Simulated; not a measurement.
# linear Cr chain: one chain at several levels of theory, part 3 of 4

Aim: how far do the period, the moment and the conductance of the linear Cr chain depend on the functional, the datasets and spin-orbit coupling, and at what cost?

DFT PBE, plane waves, PAW; relaxation of a chain's period (the session's first sound run).

So far, conductance of the lead as this run defines it (G₀): step 3 (the wire at its relaxed period, level PBE, k-mesh 1×1×29) 1.95; step 5 (the perfect wire, level RPBE, k-mesh 1×1×29) 1.92; step 7 (the perfect wire, level PBEsol, k-mesh 1×1×30) 1.96.

### Step 8. The relaxed wire

This step: DFT LDA, plane waves, PAW; relaxation of a chain's period.

The relaxation is repeated under another functional. LDA has no gradient terms and tends to overbind, so it marks the short end of the likely bond lengths.

Input file input.yaml:

```yaml
crystal:
  lattice:
    - [7.5, 0.0, 0.0]
    - [0.0, 7.5, 0.0]
    - [0.0, 0.0, 2.5854]
  atoms:
    - { symbol: Cr, position: [0.5, 0.5, 0.0], spin: 5.0 }
magnetization:
  spin_polarized: true
kpoints:
  mp_grid: { grid: [1, 1, 31] }
scf:
  occupations: { method: fermi_dirac, width: 0.05 }
hamiltonian:
  xc: lda
relax:
  cell: { fix: [a, b, alpha, beta, gamma] }
  max_steps: 60
```

Run with:

```sh
dft run input.yaml --threads 4 --pin off --max-ram 8192MiB --backend cpu --events-out ev --progress --plain --runs-dir out
```

Numbers of over 12 decimals in the logs are rounded to 6 here.

The program printed:

```text
[...]
Crystal: 1 atoms, lattice volume = 145.429 Å³
Basis set: ecut = 420 eV, 2857 PW (Γ)
Bands: 14, of which v1, the nominal top of the filled ones, is band 7 counted from 1 (6 counted from 0)
Symmetry: 16 space group operations
[...]
k-points: 16 of 31
[...]
Starting moments: Σ|m| = 5 μB on 1 of 1 site
[...]
-0.204018       0.000000       0.000000
        0.000000      -0.204018       0.000000
        0.000000       0.000000       0.026095
  P = ⅓ Tr σ = -0.1273 GPa (-1.273 kbar)
--- Relaxed structure (4 steps of the walk, 4 accepted, 1 SCFs on fresh bases) ---
[...]
cell:  # Å, volume = 150.8390 Å³
    - [7.5, 0.0, 0.0]
    - [0.0, 7.5, 0.0]
    - [0.0, 0.0, 2.681582]
  atoms:
    - { symbol: Cr, position: [0.5, 0.5, 0.0] }
[key lines of the parts left out:]
SCF converged after 9 iterations
Magnetization: 5.0451 μB (9.5225 up, 4.4775 down)
Free energy (F): -3318.534245 eV
Fermi energy:    -2.240973 eV
```

Run time: 3.2 s. Hardware: 4 threads of Intel Xeon 6975P-C (Granite Rapids), shared host; peak memory 0.45 GiB.

The steps of the relaxation:

```tsv
step	energy less that of the first step (eV)	largest force component (eV/Å)	pressure (GPa)	volume (Å³)
1	0.0000	0.0000	0.27	145.43
2	-0.0152	0.0000	0.03	148.36
3	-0.0188	0.0000	-0.12	150.50
4	-0.0189	0.0000	-0.14	150.84
5*	-0.0195	0.0000	-0.13	150.84
```

Relaxation steps marked * repeat the geometry before them on a plane-wave basis chosen anew for their cell, so energy and pressure can jump there.

```tsv
cell as run	before	after	change
c (Å)	2.585	2.682	+3.7 %
```

The relaxed structure:

```xyz
1
Lattice="7.5000 0.0000 0.0000 0.0000 7.5000 0.0000 0.0000 0.0000 2.6816" Properties=species:S:1:pos:R:3
Cr    3.7500    3.7500    0.0000
```

The cell's length comes to 2.682 Å, -3.4 % against the first run, with an absolute moment of 5.05 μB a cell.

### Step 9. The perfect wire, level LDA, k-mesh 1×1×30

This step: DFT LDA, plane waves, PAW; channels and complex bands of a perfect chain.

The channels are counted again under LDA, at the period that it gave.

input.yaml, the sections that differ from step 8:

```yaml
crystal:
  lattice:
    - [7.5, 0.0, 0.0]
    - [0.0, 7.5, 0.0]
    - [0.0, 0.0, 2.6815818746]
  atoms:
    - { symbol: Cr, position: [0.5, 0.5, 0.0], spin: 4.09 }
kpoints:
  mp_grid: { grid: [1, 1, 30] }
  band_path: { path: ["Γ", Z], npoints: 60 }
output:
  transmission:
    e_range: [-2, 2]
    de: 0.035
    kmesh: [1, 1]
    reduced_basis: true
    leads: [[0, 0]]
  dos: { projected: true, e_range: [-6, 4] }
# magnetization, scf, hamiltonian: as in step 8
# relax: removed
```

The program printed:

```text
[...]
Crystal: 1 atoms, lattice volume = 150.839 Å³
Basis set: ecut = 420 eV, 3009 PW (Γ)
Bands: 14, of which v1, the nominal top of the filled ones, is band 7 counted from 1 (6 counted from 0)
Symmetry: 16 space group operations
[...]
k-points: 16 of 30
[...]
Starting moments: Σ|m| = 4.09 μB on 1 of 1 site
[...]
--- Transmission ---
  basis      : 497 plane waves across, 4 finite elements along
  points     : 1, standing for a mesh of 1 x 1
[...]
crystal 0  : Cr1, at the sites [0, 0], period 2.6816 Å: whole cells are its period
[...]
filled         : 0.2 meV under the level at which it is neutral
    channels       : 3.000000e0 up, 1.000000e0 down
[...]
[key lines of the parts left out:]
SCF converged after 9 iterations
Magnetization: 5.0273 μB (9.5136 up, 4.4864 down)
Free energy (F): -3318.534267 eV
Fermi energy:    -2.208309 eV
```

Run time: 11 s. Hardware: 4 threads; peak memory 0.56 GiB.

The open channels of the lead by energy, zero at the Fermi level:

```tsv
energy (eV)	spin up	spin down
-2.00	1	0
-1.90	1	0
-1.79	1	0
-1.69	3	0
-1.58	3	0
-1.48	3	1
-1.37	4	1
-1.23	4	1
-1.12	4	1
-1.02	4	1
-0.92	6	1
-0.81	6	1
-0.70	6	1
-0.60	6	1
-0.49	6	1
-0.39	4	1
-0.28	4	1
-0.18	3	1
-0.07	3	1
-0.01	3	1
0.07	3	1
0.17	1	1
0.28	1	1
0.38	1	1
0.48	1	1
0.59	1	1
0.69	1	1
0.80	1	1
0.91	1	1
1.01	1	1
1.11	1	1
1.22	1	1
1.36	1	4
1.47	1	4
1.57	3	4
1.68	3	4
1.78	3	4
1.89	3	4
1.99	2	4
```

At the computed energy nearest the Fermi level there are 3 spin-up and 1 spin-down channels, and the thermal average gives 1.98 G₀.

### Step 10. The series together

Times are for 4 threads of Intel Xeon 6975P-C (Granite Rapids), shared host. Results by setting:

```tsv
no.	level	conductance of the lead as this run defines it (G₀)	absolute moment (μB)	time	memory (GiB)
1	PBE	1.950	5.093	16 s	0.57
2	RPBE	1.917	5.105	11 s	0.52
3	PBEsol	1.956	5.117	12 s	0.59
4	LDA	1.983	5.028	11 s	0.56
```

The runs together, line spin up. Open channels of the lead, spin up against energy, zero at the Fermi level:

```tsv
energy (eV)	PBE	RPBE	PBEsol	LDA
-2.0000	1	1	1	1
-1.7550	1	1	1	3
-1.5100	3	1	3	3
-1.2650	4	3	4	4
-0.9850	4	4	4	4
-0.7400	6	6	6	6
-0.4950	4	6	4	6
-0.2500	4	4	4	4
-0.0050	3	3	3	3
0.2400	1	1	1	1
0.4850	1	1	1	1
0.7650	1	1	1	1
1.0100	1	1	1	1
1.2550	1	1	1	1
1.5000	1	1	3	1
1.7450	3	2	3	3
```

### Step 11. Relaxation of atoms and period, cutoff 1278.94 eV

This step: DFT PBE, plane waves, norm-conserving; relaxation of a chain's period.

The same functional on other atomic datasets tests how far the result hangs on the treatment of the cores. Against the first PBE run of this kind, the cutoff is 1278.94 eV against 420.

input.yaml, the sections that differ from step 9:

```yaml
crystal:
  lattice:
    - [7.5, 0.0, 0.0]
    - [0.0, 7.5, 0.0]
    - [0.0, 0.0, 2.5854]
  atoms:
    - { symbol: Cr, position: [0.5, 0.5, 0.0], spin: 5.0 }
kpoints:
  mp_grid: { grid: [1, 1, 31] }
hamiltonian:
  xc: pbe
  pseudopotentials: { kind: nc, accuracy: standard }
relax:
  cell: { fix: [a, b, alpha, beta, gamma] }
  max_steps: 60
# magnetization, scf: as in step 9
# output: removed
```

The program printed:

```text
[...]
Crystal: 1 atoms, lattice volume = 145.429 Å³
Basis set: ecut = 1278.935154 eV, 15151 PW (Γ), exchange–correlation on 180×180×64 points (8 copies of the dense FFT grid, shifted against one another)
Bands: 14, of which v1, the nominal top of the filled ones, is band 7 counted from 1 (6 counted from 0)
Symmetry: 16 space group operations
[...]
-0.193133       0.000000       0.000000
        0.000000      -0.193133       0.000000
        0.000000       0.000000       0.008987
  P = ⅓ Tr σ = -0.1258 GPa (-1.258 kbar)
--- Relaxed structure (5 steps of the walk, 5 accepted, 2 SCFs on fresh bases) ---
[...]
cell:  # Å, volume = 157.1546 Å³
    - [7.5, 0.0, 0.0]
    - [0.0, 7.5, 0.0]
    - [0.0, 0.0, 2.793860]
  atoms:
    - { symbol: Cr, position: [0.5, 0.5, 0.0] }
[key lines of the parts left out:]
SCF converged after 5 iterations
Magnetization: 5.1103 μB (9.5551 up, 4.4449 down)
Free energy (F): -2418.745498 eV
Fermi energy:    -2.059814 eV
```

Wall time 15 s (4 threads); peak memory 1 GiB; 52 s of CPU time.

The cell's length comes to 2.794 Å, +0.6 % against the first run, with an absolute moment of 5.11 μB a cell.

### Step 12. Relaxation of atoms and period

This step: DFT PBE, plane waves, PAW; relaxation of a chain's period.

The same relaxation without spin shows what magnetism does to the bond.

input.yaml, the sections that differ from step 11:

```yaml
crystal:
  lattice:
    - [7.5, 0.0, 0.0]
    - [0.0, 7.5, 0.0]
    - [0.0, 0.0, 2.5854]
  atoms:
    - { symbol: Cr, position: [0.5, 0.5, 0.0] }
hamiltonian:
  xc: pbe
# kpoints, scf, relax: as in step 11
# magnetization: removed
```

The program printed:

```text
[...]
Crystal: 1 atoms, lattice volume = 145.429 Å³
Basis set: ecut = 420 eV, 2857 PW (Γ), exchange–correlation on 108×108×36 points (8 copies of the dense FFT grid, shifted against one another)
Bands: 11, of which v1, the nominal top of the filled ones, is band 7 counted from 1 (6 counted from 0)
Symmetry: 16 space group operations
[...]
k-points: 16 of 31
[...]
--- Stress (GPa, compression-positive) ---
       -0.236392       0.000000       0.000000
        0.000000      -0.236392       0.000000
        0.000000       0.000000       0.017589
  P = ⅓ Tr σ = -0.1517 GPa (-1.517 kbar)
--- Relaxed structure (9 steps of the walk, 9 accepted, 1 SCFs on fresh bases) ---
[...]
cell:  # Å, volume = 108.2801 Å³
    - [7.5, 0.0, 0.0]
    - [0.0, 7.5, 0.0]
    - [0.0, 0.0, 1.924980]
  atoms:
    - { symbol: Cr, position: [0.5, 0.5, 0.0] }
[key lines of the parts left out:]
SCF converged after 8 iterations
Free energy (F): -3373.551078 eV
Fermi energy:    -1.662943 eV
```

Elapsed: 3.2 s, on 4 threads; peak memory 0.44 GiB.

The cell's length comes to 1.925 Å, -30.7 % against the first run, with spin left out. That is -26 % against the start, more than a small adjustment.

### Step 13. Comparing the runs

Times are for 4 threads of Intel Xeon 6975P-C (Granite Rapids), shared host. Results by setting:

```tsv
no.	level	cell length along the wire (Å)	absolute moment (μB)	time	memory (GiB)
1	PBE	2.777	5.082	5 s	0.49
2	RPBE	2.833	5.126	6.8 s	0.49
3	PBEsol	2.732	5.122	3.9 s	0.49
4	LDA	2.682	5.046	3.2 s	0.45
5	PBE, NC files	2.794	5.110	15 s	1.0
6	PBE, no spin	1.925	0	3.2 s	0.44
```

### Step 14. Two-component spinors, moment axis along the chain

This step: DFT PBE, plane waves, fully relativistic PAW; channels of a perfect chain with spin-orbit coupling.

Spin-orbit coupling mixes the spins and splits bands that cross or touch without it, so it can open or close channels. Fully relativistic datasets take the place of the scalar ones. The window is narrow, since spinor matrices are twice as large.

Input file input.yaml:

```yaml
crystal:
  lattice:
    - [7.5, 0.0, 0.0]
    - [0.0, 7.5, 0.0]
    - [0.0, 0.0, 2.7769400896]
  atoms:
    - { symbol: Cr, position: [0.5, 0.5, 0.0], spin: 4.18, spin_axis: [0.0, 0.0, 1.0] }
kpoints:
  mp_grid: { grid: [1, 1, 29] }
  band_path: { path: ["Γ", Z], npoints: 60 }
scf:
  occupations: { method: fermi_dirac, width: 0.05 }
hamiltonian:
  xc: pbe
  pseudopotentials: { kind: paw_fr }
output:
  transmission:
    e_range: [-0.42, 0.42]
    de: 0.035
    kmesh: [1, 1]
    reduced_basis: false
    leads: [[0, 0]]
magnetization:
  noncollinear: true
  spin_orbit: true
```

The program printed:

```text
[...]
Crystal: 1 atoms, lattice volume = 156.203 Å³
Basis set: ecut = 420 eV, 3105 PW (Γ)
Bands: 22, of which v1, the nominal top of the filled ones, is band 14 counted from 1 (13 counted from 0)
Symmetry: 8 space group operations + 8 with time reversal
[...]
k-points: 15 of 29
Projection manifold: j_resolved (fully-relativistic pseudo-atomic orbitals)
[...]
Starting moments: Σ|m| = 4.18 μB on 1 of 1 site
[...]
SCF iter  12: F=-3374.449904 eV  HF=-3374.449904 eV  |F-HF|=1.08e-8  |Δ(HF+E_count)|=   5.05e-8  Δρ=2.44e-6  dr2=5.98e-10  dr2_m=5.11e-9  ethr=7.14e-10  |M|=5.09e0 ∫|m|=5.09e0 μB  |m|>n=0.0e0 m-floor=0.0e0 τ_xc=4.3e-3 mc-row=0.0e0  ⟨swp⟩=5.4  Hψ=1307  notcnv=0
SCF 1 converged in 12 iterations: F = -3374.449904 eV  dr2 = 5.98e-10
[...]
transmission: 4 of 4 steps passed
SCF converged after 12 iterations
Magnetization: |M| = 5.0906 μB,  M = (-0.0000, -0.0000, +5.0906) μB
Absolute magnetization: 5.0910 μB (∫|m|, with the PAW one-centre terms)
  site 0: m = (-0.0000, +0.0000, +4.1829) μB, |m| = 4.1829 μB  (R = 1.15 Å)
Free energy (F): -3374.449904 eV
[...]
Internal energy: -3374.438483 eV  (E = F + TS)
E sigma→0 (E₀):  -3374.444193 eV
Entropy (-TS):   -0.011421 eV (-11.421 meV/atom)
Fermi energy:    -2.012010 eV
[...]
--- Band table (eV; the first three rows and the last of 15) ---
  k-point 0: bands = [... 10 lower, -3.3016, -2.9235, -2.8601, -1.9546, -1.9162, -0.4752, -0.4420, -0.3977, ... 4 higher]
  k-point 1: bands = [... 10 lower, -3.2715, -2.9191, -2.8556, -1.9951, -1.9570, -0.4238, -0.3898, -0.3783, ... 4 higher]
  k-point 2: bands = [... 10 lower, -3.1815, -2.9062, -2.8425, -2.1031, -2.0657, -0.3260, -0.2775, -0.2465, ... 4 higher]
  k-point 14: bands = [... 10 lower, -2.5453, -2.4759, -2.2561, -0.3229, -0.2988, -0.2956, 1.0538, 1.3041, ... 4 higher]
--- Transmission ---
  basis      : 497 plane waves across, 4 finite elements along
  points     : 1, standing for a mesh of 1 x 1
[...]
crystal 0  : Cr1, at the sites [0, 0], period 2.7769 Å: whole cells are its period
[...]
filled         : 2.6 meV over the level at which it is neutral
    channels       : 4.000000e0 of both spins
[...]
```

Elapsed: 2.3 min, on 4 threads; peak memory 4.4 GiB; 7.4 min of CPU time.

Numbers from this step:

- energy at zero smearing: -3374.4442 eV
- total moment: 5.091 μB
- absolute moment: 5.091 μB
- conductance of the lead as this run defines it: 1.939 G₀
- channels at the energy nearest the Fermi level, both spins: 4

Table of open channels of the lead, both spins by energy, zero at the Fermi level:

energy (eV), open channels of the lead, both spins and a bar from the least value:
```
   -0.420       5.00 ##############################
   -0.385       5.00 ##############################
   -0.350       5.00 ##############################
   -0.315       5.00 ##############################
   -0.280       5.00 ##############################
   -0.245       5.00 ##############################
   -0.210       4.00 ####################
   -0.175       4.00 ####################
   -0.140       4.00 ####################
   -0.105       4.00 ####################
   -0.070       4.00 ####################
   -0.035       4.00 ####################
    0.000       4.00 ####################
    0.035       4.00 ####################
    0.070       3.00 ##########
    0.105       2.00 
    0.140       2.00 
    0.175       2.00 
    0.210       2.00 
    0.245       2.00 
    0.280       2.00 
    0.315       2.00 
    0.350       2.00 
    0.385       2.00 
    0.420       2.00
```

The slowest values at each energy, most degenerate partners merged, listed up to 1.5 1/Å. Table of Im kz of the slowest decaying states by energy, zero at the Fermi level:

```tsv
energy (eV)	decay 1 (Å⁻¹)	decay 2 (Å⁻¹)	decay 3 (Å⁻¹)	decay 4 (Å⁻¹)
-0.420	0.234	0.372	0.762	0.919
-0.385	0.311	0.421	0.756	0.913
-0.350	0.370	0.462	0.750	0.907
-0.280	0.459	0.532	0.738	0.893
-0.245	0.496	0.562	0.731	0.887
-0.210	0.114	0.528	0.589	0.725
-0.175	0.166	0.558	0.614	0.718
-0.140	0.204	0.585	0.637	0.712
-0.070	0.263	0.633	0.680	0.699
-0.035	0.287	0.654	0.692	0.699
0.000	0.309	0.675	0.685	0.717
0.035	0.328	0.678	0.694	0.735
0.070	0.0426	0.347	0.671	0.712
0.140	0.0784	0.106	0.380	0.657
0.175	0.103	0.124	0.395	0.649
0.210	0.122	0.139	0.409	0.642
0.245	0.137	0.152	0.423	0.635
0.280	0.150	0.163	0.435	0.627
0.350	0.170	0.180	0.459	0.611
0.385	0.179	0.187	0.471	0.603
0.420	0.186	0.193	0.481	0.595
```

The electronic bands at the labelled points (eV, zero at the Fermi level):

```tsv
point	band 11	band 12	band 13	band 14	band 15	band 16	band 17	band 18
Γ	-1.29	-0.91	-0.85	0.06	0.10	1.54	1.57	1.61
halfway	-0.92	-0.81	-0.72	-0.66	0.21	2.23	2.25	2.47
Z	-0.53	-0.46	-0.24	1.69	1.71	1.77	3.12	3.30
```

At the computed energy nearest the Fermi level there are 4 spinor channels, and the thermal average gives 1.94 G₀. The run ends with an absolute moment of 5.09 μB a cell.

### Step 15. With spin-orbit coupling, moment axis across the chain

The starting moment is set across the chain: where a moment survives, spin-orbit coupling makes energy and bands depend on its direction.

Changes to input.yaml since step 14:

```diff
@@ -6,3 +6,3 @@
   atoms:
-    - { symbol: Cr, position: [0.5, 0.5, 0.0], spin: 4.18, spin_axis: [0.0, 0.0, 1.0] }
+    - { symbol: Cr, position: [0.5, 0.5, 0.0], spin: 4.18, spin_axis: [0.0, 1.0, 0.0] }
 kpoints:
```

The program printed:

```text
[...]
Crystal: 1 atoms, lattice volume = 156.203 Å³
Basis set: ecut = 420 eV, 3105 PW (Γ)
Bands: 22, of which v1, the nominal top of the filled ones, is band 14 counted from 1 (13 counted from 0)
Symmetry: 4 space group operations + 4 with time reversal
[...]
k-points: 15 of 29
Projection manifold: j_resolved (fully-relativistic pseudo-atomic orbitals)
[...]
--- Transmission ---
  basis      : 497 plane waves across, 4 finite elements along
  points     : 1, standing for a mesh of 1 x 1
[...]
crystal 0  : Cr1, at the sites [0, 0], period 2.7769 Å: whole cells are its period
[...]
filled         : 2.1 meV over the level at which it is neutral
    channels       : 4.000000e0 of both spins
[...]
[key lines of the parts left out:]
SCF converged after 12 iterations
Magnetization: |M| = 5.0905 μB,  M = (-0.0000, +5.0905, +0.0000) μB
Free energy (F): -3374.449836 eV
Fermi energy:    -2.011666 eV
```

The job ended after 2.2 min (4 threads; peak memory 4.2 GiB; 6.8 min of CPU time).

Numbers from this step:

| Item | Value |
| --- | --- |
| energy at zero smearing | -3374.4441 eV |
| conductance of the lead as this run defines it | 1.951 G₀ |

At the computed energy nearest the Fermi level there are 4 spinor channels, and the thermal average gives 1.95 G₀. The run ends with an absolute moment of 5.09 μB a cell.

(Continued in part 4 of 4.)

[Logs are printed without paths, hosts, clocks, repeated set-up lines and the standing remarks that a program may print on its own settings, such as how far it seeks lower states.]

[Hosts, paths, dates, database ids (printed as entryN), source tags and the programs' standing remarks are cut or masked in the printed files.]
